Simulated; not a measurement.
# ZrTeSe monolayer, Janus: energy less the reference against strain, fitted and tested on a withheld row

System: ZrTeSe monolayer, Janus, 1 Zr, 1 Se and 1 Te in the cell. From the study “ZrTeSe monolayer, Janus: modes against biaxial strain in the plane of the sheet”.

Method: DFT PBE, scalar-relativistic, plane waves, PAW; PAW set soft_1. Settings shared by all rows: cutoff 420 eV. Spin-orbit coupling is left out, which can matter for the heavy elements here. The starting cell was built on a prototype and not taken from a measurement. Only the zone centre was solved, so an instability at another wavevector cannot show here.

Energies are extrapolated to zero smearing, and E0 is that at rest; the cell is clamped and the atoms are relaxed.

Computed values, one withheld:

```csv
strain (%),energy less the reference (meV/atom)
-3,14.20
-2,6.59
-1,1.81
0,0.00
1,1.56
2,6.33
3,13.96
4,?
5,37.69
```

**Question.** Choose a law, fit it, and give the withheld energy less the reference (strain = 4 %).

**Law.** Counted from rest, the energy starts with the square of the strain, and a cubic term holds the first anharmonic part. In symbols, E = c2 x² + c3 x³, x in %, with energy less the reference in meV/atom.

**Fit.** Least squares on 7 rows gives c2 = 1.5652 and c3 = -0.010961.

```csv
strain (%),computed,fit,computed − fit
-3,14.20,14.383,-0.183
-2,6.59,6.348,0.242
-1,1.81,1.576,0.234
1,1.56,1.554,0.006
2,6.33,6.173,0.157
3,13.96,13.791,0.169
5,37.69,37.760,-0.070
```

The cubic term is negative, so stretching costs less than compression of the same size.

**Prediction.** At strain = 4 % the law predicts 24.342 meV/atom. The computed value is 24.39 meV/atom, 0.048 above the prediction. The row lies between fitted rows, so this is an interpolation. The miss is smaller than the rms residual of the fit, 0.171.

Wall times in the study that this comes from, which may hold more runs than are used here (PBE, ZrTeSe, 3 atoms, cutoff 420 eV), all on 4 threads of Arm Neoverse V2, shared host:

| run | k-mesh | runs | wall time |
| --- | --- | --- | --- |
| cell relaxation | 6×6×1 | 1 | 13 s |
| cell relaxation | 12×12×1 | 2 | 29 to 31 s each |
| DFPT phonons | 12×12×1 | 9 | 88 s to 1.9 min each |
| relaxation of atoms | 12×12×1 | 8 | 20 to 24 s each |

[Logs are printed without paths, hosts, clocks, repeated set-up lines and the standing remarks that a program may print on its own settings, such as how far it seeks lower states.]

[Hosts, paths, dates, database ids (printed as entryN), source tags and the programs' standing remarks are cut or masked in the printed files.]
